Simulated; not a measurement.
Records of electronic-structure calculations. Some values are withheld and marked by numbers in brackets.

```
! title: Lattice dynamics of BiCl3 (model cell, started as ReO3 type)
! method: DFT PBE, scalar-relativistic, plane waves, PAW
! program: unnamed code
! settings of one run: cutoff 420 eV, 4×4×4 k-mesh, 2×2×2 q-mesh, fixed occupations
! cost: 4 runs, 2.6 min in all on 4 threads of Arm Neoverse V2, shared host (the runs of this entry)
! notes: The structure was built from a prototype and need not be the compound’s stable phase. The program’s warnings: vibrations at or below zero. Spin-orbit coupling is left out, which can matter for the heavy elements here. The starting cell was built on a prototype and not taken from a measurement, so the phase need not exist. With the field response the log warns that the k mesh is coarse for the force constants too, so the frequencies may not be converged. In at least one run the field response is not settled by the k meshes in reach, so its dielectric tensor, Born charges and longitudinal modes are rough. [rest of the remark cut]
! space group after relaxation (within 0.01 Å): Pm-3m
! volume per atom: 40.4 Å³
! gap on the k-mesh: 1.27 eV
! highest optical mode at the zone centre (no LO-TO term): 39.4 cm⁻¹
! top of the zone-centre spectrum with the field: [1]
! lowest optical zone-centre mode: -96.9 cm⁻¹
! mean high-frequency dielectric constant: 5.28
! largest Born charge (third of the trace): 6.60 e
! lowest mode on the q mesh (acoustic modes at Γ apart): -96.9 cm⁻¹
! highest frequency on the path or at a solved wavevector: 296 cm⁻¹
! imaginary modes on the 2×2×2 q mesh: yes
CELL_PARAMETERS angstrom
5.44530 0.00000 0.00000
0.00000 5.44530 0.00000
0.00000 0.00000 5.44530
ATOMIC_POSITIONS crystal
Bi 0.00000 0.00000 0.00000
Cl 0.50000 0.00000 0.00000
Cl 0.00000 0.50000 0.00000
Cl 0.00000 0.00000 0.50000
```

**Question.** What are the withheld values?

[1] top of the zone-centre spectrum with the field (BiCl3 (model cell, started as ReO3 type)): 244 cm⁻¹. With the macroscopic field of the longitudinal modes the top of the zone-centre spectrum lies at 244 cm⁻¹, against 39 cm⁻¹ without it.

[Logs are printed without paths, hosts, clocks, repeated set-up lines and the standing remarks that a program may print on its own settings, such as how far it seeks lower states.]

[Hosts, paths, dates, database ids (printed as entryN), source tags and the programs' standing remarks are cut or masked in the printed files.]
